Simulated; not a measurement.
# Cs3Bi (model cell, started as anti-ReO3 type): phonons and vibrational spectra

Aim: the vibrations of Cs3Bi (model cell, started as anti-ReO3 type), their spectra, and whether the structure is stable.

Main program and level: unnamed code; DFT PBEsol, scalar-relativistic, plane waves, PAW.

Report form: the programs' logs are mostly left out.

The structure was built from a prototype and need not be the compound's stable phase.

## Step 1: Starting point

Symmetry: Pm-3m, No. 221, cubic system. The conventional cell has a = 7.146 Å, b = 7.146 Å, c = 7.146 Å, α = 90.00°, β = 90.00°, γ = 90.00°. Bi has 6 Cs at 3.57 Å nearest. Nearest to Cs lie 2 Bi at 3.57 Å. Farther neighbours are not listed.

As a file:

```cif
data_structure
_symmetry_space_group_name_H-M 'P 1'
_symmetry_Int_Tables_number 1
_cell_length_a 7.1460
_cell_length_b 7.1460
_cell_length_c 7.1460
_cell_angle_alpha 90.000
_cell_angle_beta 90.000
_cell_angle_gamma 90.000
_cell_volume 364.91
loop_
_atom_site_label
_atom_site_type_symbol
_atom_site_fract_x
_atom_site_fract_y
_atom_site_fract_z
_atom_site_occupancy
Bi1 Bi 0.00000 0.00000 0.00000 1
Cs2 Cs 0.50000 0.00000 0.00000 1
Cs3 Cs 0.00000 0.50000 0.00000 1
Cs4 Cs 0.00000 0.00000 0.50000 1
```

## Step 2: Bringing the structure to rest

The cell and atoms are relaxed, since residual forces and stress would shift the frequencies.

input.yaml reads:

```yaml
crystal:
  lattice:
    - [7.146, 0.0, 0.0]
    - [0.0, 7.146, 0.0]
    - [0.0, 0.0, 7.146]
  atoms:
    - { symbol: Bi, position: [0.0, 0.0, 0.0] }
    - { symbol: Cs, position: [0.5, 0.0, 0.0] }
    - { symbol: Cs, position: [0.0, 0.5, 0.0] }
    - { symbol: Cs, position: [0.0, 0.0, 0.5] }
kpoints:
  mp_grid: { grid: [6, 6, 6] }
hamiltonian:
  xc: pbesol
scf:
  occupations: { method: gaussian, width: 0.1 }
output:
  forces: true
  stress: true
  eigenvalues: true
  write_density: true
  write_potential: true
  elf: true
  volumetric_format: npy
relax:
  adjacent_minimum: "off"
  f_tol: 0.005
  max_steps: 80
  cell: { stress_tol: 0.05 }
```

The run is started by

```console
$ dft run input.yaml --threads 4 --pin off --max-ram 7168MiB --backend cpu --events-out ev --progress --plain --runs-dir out
```

Run time: 22 s. Hardware: 4 threads of Arm Neoverse V2, shared host; peak memory 0.87 GiB.

Relaxation path:

| step | energy less that of the first step (eV) | largest force component (eV/Å) | pressure (GPa) | volume (Å³) |
| --- | --- | --- | --- | --- |
| 1 | 0.0000 | 0.0000 | 1.13 | 364.91 |
| 2 | -0.1145 | 0.0000 | 0.71 | 385.11 |
| 3 | -0.2090 | 0.0000 | 0.12 | 423.96 |
| 4 | -0.2126 | 0.0000 | 0.02 | 432.85 |
| 5* | -0.2138 | 0.0000 | 0.02 | 432.85 |

Relaxation steps marked * repeat the geometry before them on a plane-wave basis chosen anew for their cell, so energy and pressure can jump there.

Forces are held to the 48 operations that the run works with; a distortion that breaks them can't arise in this run.

| conventional cell, symmetrised | before | after | change |
| --- | --- | --- | --- |
| a (Å) | 7.146 | 7.564 | +5.9 % |
| b (Å) | 7.146 | 7.564 | +5.9 % |
| c (Å) | 7.146 | 7.564 | +5.9 % |
| volume (Å³/atom) | 91.23 | 108.21 | +18.6 % |

Numbers from this step:

```
pressure          : 0.02229 GPa
volume per atom   : 108.2 Å³
gap on the k-mesh : 0 eV
```

Valence density in the ac plane at fractional y = 0.000, with atoms of Bi and Cs within 0.2 Å of it. It is the smooth field of the valence electrons, not physical close to the nuclei.

Values in e/Å³, 11 rows by 16 columns, each cell a mean:
```
4.8 2.2 0.4 0.1 0.1 0.2 0.8 0.9 0.8 1.0 0.4 0.1 0.1 0.3 1.2 3.9
0.6 0.3 0.2 0.1 0.0 0.1 0.2 0.5 0.5 0.3 0.1 0.0 0.1 0.1 0.2 0.5
0.1 0.1 0.1 0.0 0.0 0.0 0.0 0.0 0.0 0.0 0.0 0.0 0.0 0.0 0.1 0.1
0.3 0.2 0.1 0.0 0.0 0.0 0.0 0.0 0.0 0.0 0.0 0.0 0.0 0.1 0.2 0.3
0.9 0.9 0.4 0.1 0.0 0.0 0.0 0.0 0.0 0.0 0.0 0.0 0.0 0.2 0.7 1.0
0.4 1.0 0.6 0.1 0.0 0.0 0.0 0.0 0.0 0.0 0.0 0.0 0.0 0.3 1.0 0.7
0.9 0.7 0.3 0.1 0.0 0.0 0.0 0.0 0.0 0.0 0.0 0.0 0.0 0.1 0.5 0.9
0.2 0.1 0.1 0.0 0.0 0.0 0.0 0.0 0.0 0.0 0.0 0.0 0.0 0.0 0.1 0.2
0.1 0.1 0.1 0.0 0.0 0.0 0.0 0.1 0.1 0.1 0.0 0.0 0.0 0.1 0.1 0.1
1.3 0.6 0.2 0.1 0.1 0.1 0.4 0.7 0.8 0.5 0.2 0.1 0.1 0.1 0.4 1.0
6.2 3.0 0.5 0.1 0.1 0.3 0.9 0.8 0.5 1.0 0.5 0.1 0.1 0.3 1.6 5.1
```
Columns run along a (7.6 Å), rows up along c (7.6 Å). Atoms in or near the plane, at fractional coordinates: Bi at (0.00, 0.00), Cs at (0.50, 0.00), Cs at (0.00, 0.50).

ELF in the ac plane at fractional y = 0.000, with atoms of Bi and Cs within 0.2 Å of it. It is the smooth field of the valence electrons, not physical close to the nuclei.

Ten even steps from '_' (0.01) to '@' (0.88), each cell a mean:
```
..::==++++..::##@@**..--%%@@++..--++++--..
--==++++++::..**@@@@%%@@@@%%--..--**++====
++++++**++::__--##@@@@@@@@**....==****++++
++++****++--__..--**####++::__..==****++++
::::------::______..::::..____..------::::
............__________________............
##**==::__________________________..--++##
@@@@@@**::______________________..==##@@@@
++%%@@@@++..____________________::##@@@@**
__==@@@@**..____________________--%%@@%%..
..**@@@@**..____________________--%%@@%%--
%%@@@@%%--______________________..++@@@@@@
@@%%##==..________________________::++%%@@
==--::..____________________________..::--
........::::________....______..::::......
====++++++--____..==++++--..__..==++++====
++++******::__::++%%@@@@##==....==****++++
====++**++::..==@@@@@@@@@@##::..==**++++==
..--==++++::..##@@%%++**@@@@==..--++++==::
::..==++++..::%%@@++__..##@@++..--++==--..
```
Columns run along a (7.6 Å), rows up along c (7.6 Å). Atoms in or near the plane, at fractional coordinates: Bi at (0.00, 0.00), Cs at (0.50, 0.00), Cs at (0.00, 0.50).

Electrostatic potential energy in the ac plane at fractional y = 0.000, with atoms of Bi and Cs within 0.2 Å of it. With pseudopotentials it is smooth inside the atoms' cores, unlike the true potential.

Ten even steps from '_' (-48 eV) to '@' (5 eV), each cell a mean:
```
____--%%@@@@@@##==========**%%@@@@@@**..__
..::**@@@@@@@@%%**======++##@@@@@@@@%%++..
**##@@@@@@@@@@@@%%##****##%%@@@@@@@@@@%%##
@@@@@@@@@@@@@@@@@@%%%%%%@@@@@@@@@@@@@@@@@@
@@@@@@@@@@@@@@@@@@@@@@@@@@@@@@@@@@@@@@@@@@
@@@@@@@@@@@@@@@@@@@@@@@@@@@@@@@@@@@@@@@@@@
##%%%%@@@@@@@@@@@@@@@@@@@@@@@@@@@@@@@@%%%%
==++##%%@@@@@@@@@@@@@@@@@@@@@@@@@@@@%%**++
====++##@@@@@@@@@@@@@@@@@@@@@@@@@@%%**====
++====##%%@@@@@@@@@@@@@@@@@@@@@@@@%%++====
======##%%@@@@@@@@@@@@@@@@@@@@@@@@%%**====
====**%%@@@@@@@@@@@@@@@@@@@@@@@@@@%%##++==
**##%%@@@@@@@@@@@@@@@@@@@@@@@@@@@@@@%%##**
%%@@@@@@@@@@@@@@@@@@@@@@@@@@@@@@@@@@@@@@%%
@@@@@@@@@@@@@@@@@@@@@@@@@@@@@@@@@@@@@@@@@@
@@@@@@@@@@@@@@@@@@@@@@@@@@@@@@@@@@@@@@@@@@
%%%%@@@@@@@@@@@@%%%%####%%@@@@@@@@@@@@@@%%
--++%%@@@@@@@@%%##++====**%%@@@@@@@@%%##==
____++%%@@@@@@%%++========**%%@@@@@@##::__
____--%%@@@@@@##====++++==++%%@@@@@@**____
```
Columns run along a (7.6 Å; values clipped at the 3rd and 97th percentile), rows up along c (7.6 Å). Atoms in or near the plane, at fractional coordinates: Bi at (0.00, 0.00), Cs at (0.50, 0.00), Cs at (0.00, 0.50).

In this step the volume went from 91.23 to 108.21 Å³/atom.

## Step 3: Bringing the structure to rest

The relaxation is repeated from its end on the same settings, as a check that it has come to rest.

input.yaml, the sections that differ from step 2:

```yaml
crystal:
  lattice:
    - [7.5644954006, 0.0, 0.0]
    - [0.0, 7.5644954006, 0.0]
    - [0.0, 0.0, 7.5644954006]
  atoms:
    - { symbol: Bi, position: [0.0, 0.0, 0.0] }
    - { symbol: Cs, position: [0.5, 0.0, 0.0] }
    - { symbol: Cs, position: [0.0, 0.5, 0.0] }
    - { symbol: Cs, position: [0.0, 0.0, 0.5] }
output:
  forces: true
  stress: true
  eigenvalues: true
# kpoints, hamiltonian, scf, relax: as in step 2
```

Wall time 10 s (4 threads); peak memory 0.85 GiB; 38 s of CPU time.

Little changed from the start: no atom moved by 0.005 Å and no cell edge by 0.1 %.

In this step the volume went from 108.21 to 108.21 Å³/atom.

## Step 4: Relaxing to small forces for the phonons

Phonons need a cell at rest on their own settings, so the relaxation is repeated with tight tolerances on forces and stress on the k mesh and occupations of the first response run.

input.yaml, the sections that differ from step 3:

```yaml
scf:
  occupations: { method: methfessel_paxton, width: 0.15 }
relax:
  adjacent_minimum: "off"
  f_tol: 0.001
  max_steps: 60
  cell: { stress_tol: 0.01 }
# crystal, kpoints, hamiltonian, output: as in step 3
```

Run time: 18 s. Hardware: 4 threads; peak memory 0.87 GiB; 69 s of CPU time.

Relaxation path:

```
step  energy less that of the first step (eV)  largest force component (eV/Å)  pressure (GPa)  volume (Å³)
   1                                   0.0000                          0.0000            0.02       432.85
   2                                  -0.0001                          0.0000            0.02       433.37
   3                                  -0.0001                          0.0000            0.00       435.08
  4*                                  -0.0002                          0.0000            0.00       435.08
```

Relaxation steps marked * repeat the geometry before them on a plane-wave basis chosen anew for their cell, so energy and pressure can jump there.

Forces are held to the 48 operations that the run works with; a distortion that breaks them can't arise in this run.

| conventional cell, symmetrised | before | after | change |
| --- | --- | --- | --- |
| a (Å) | 7.564 | 7.577 | +0.2 % |
| b (Å) | 7.564 | 7.577 | +0.2 % |
| c (Å) | 7.564 | 7.577 | +0.2 % |
| volume (Å³/atom) | 108.21 | 108.77 | +0.5 % |

Final coordinates:

```cif
data_structure
_symmetry_space_group_name_H-M 'P 1'
_symmetry_Int_Tables_number 1
_cell_length_a 7.5775
_cell_length_b 7.5775
_cell_length_c 7.5775
_cell_angle_alpha 90.000
_cell_angle_beta 90.000
_cell_angle_gamma 90.000
_cell_volume 435.08
loop_
_atom_site_label
_atom_site_type_symbol
_atom_site_fract_x
_atom_site_fract_y
_atom_site_fract_z
_atom_site_occupancy
Bi1 Bi 0.00000 0.00000 0.00000 1
Cs2 Cs 0.50000 0.00000 0.00000 1
Cs3 Cs 0.00000 0.50000 0.00000 1
Cs4 Cs 0.00000 0.00000 0.50000 1
```

Numbers from this step:

| Item | Value |
| --- | --- |
| pressure | 8.78e-5 GPa |
| volume per atom | 108.8 Å³ |

The forces vanish by symmetry and the pressure is 0.000 GPa, within the tolerances set. The cell now holds 108.77 Å³/atom.

## Step 5: The dispersion

The mesh has a single point along some directions, so zone-edge points there are not solved. Linear response on a 1×1×1 q mesh gives force constants as far as a supercell of that size would.

input.yaml reads:

```yaml
crystal:
  lattice:
    - [7.5774650022, 0.0, 0.0]
    - [0.0, 7.5774650022, 0.0]
    - [0.0, 0.0, 7.5774650022]
  atoms:
    - { symbol: Bi, position: [0.0, 0.0, 0.0] }
    - { symbol: Cs, position: [0.5, 0.0, 0.0] }
    - { symbol: Cs, position: [0.0, 0.5, 0.0] }
    - { symbol: Cs, position: [0.0, 0.0, 0.5] }
kpoints:
  mp_grid: { grid: [6, 6, 6] }
hamiltonian:
  xc: pbesol
scf:
  occupations: { method: methfessel_paxton, width: 0.15 }
output:
  eigenvalues: true
phonons:
  method: dfpt
  qmesh: [1, 1, 1]
  temperatures: { t_max: 1000, t_step: 50 }
  qpath:
    path:
      - [[0.0, 0.0, 0.0], [0.0, 0.5, 0.0], [0.5, 0.5, 0.0], [0.0, 0.0, 0.0], [0.5, 0.5, 0.5], [0.0, 0.5, 0.0]]
      - [[0.5, 0.5, 0.5], [0.5, 0.5, 0.0]]
    npoints: 10
```

Run time: 1.7 min. Hardware: 4 threads; peak memory 3.2 GiB.

This step gave:

- sum-rule residual before enforcement: 2.79e-4 eV/Å²
- point group: m-3m
- highest optical mode at the zone centre (no LO-TO term): 71.78 cm⁻¹
- lowest optical zone-centre mode: 12.93 cm⁻¹
- lowest mode on the q mesh (acoustic modes at Γ apart): 12.93 cm⁻¹
- highest frequency at a solved wavevector (no LO-TO term at Γ): 71.78 cm⁻¹

Frequencies (cm⁻¹) solved at each irreducible wavevector; negative means imaginary. Frequencies by wavevector, by row:

```
q in reciprocal lattice units  star  mode 1  mode 2  mode 3  mode 4  mode 10  mode 11  mode 12
                        0 0 0     1       0       0       0    12.9     71.8     71.8     71.8
```

Symmetry leaves 1 wavevectors to solve. The lowest mode among them, the acoustic zeros apart, lies at Γ and is real, 12.9 cm⁻¹.

## Step 6: Summary of results

```
space group after relaxation (within 0.01 Å)            : Pm-3m
volume per atom                                         : 109 Å³
electronic character                                    : no gap on this mesh
highest optical mode at the zone centre (no LO-TO term) : 71.8 cm⁻¹
lowest optical zone-centre mode                         : 12.9 cm⁻¹
lowest mode on the q mesh (acoustic modes at Γ apart)   : 12.9 cm⁻¹
imaginary modes on the 1×1×1 q mesh                     : none
```

The structure is a minimum as far as tested: no mode is imaginary at the 1 irreducible wavevectors of the 1×1×1 mesh, and the softest away from the acoustic zeros lies at 13 cm⁻¹. The optical modes at Γ span 13 to 72 cm⁻¹. The q mesh is too sparse to interpolate, so only the solved wavevectors are given. With no gap, or one that is small against the smearing, the frequencies hang on the k mesh and the smearing, most of all near Kohn anomalies. Spin-orbit coupling is left out, which can matter for the heavy elements here. The starting cell was built on a prototype and not taken from a measurement, so the phase need not exist. These are harmonic frequencies at zero temperature: anharmonic shifts, linewidths and thermal expansion are left out.

[Logs are printed without paths, hosts, clocks, repeated set-up lines and the standing remarks that a program may print on its own settings, such as how far it seeks lower states.]

[Hosts, paths, dates, database ids (printed as entryN), source tags and the programs' standing remarks are cut or masked in the printed files.]
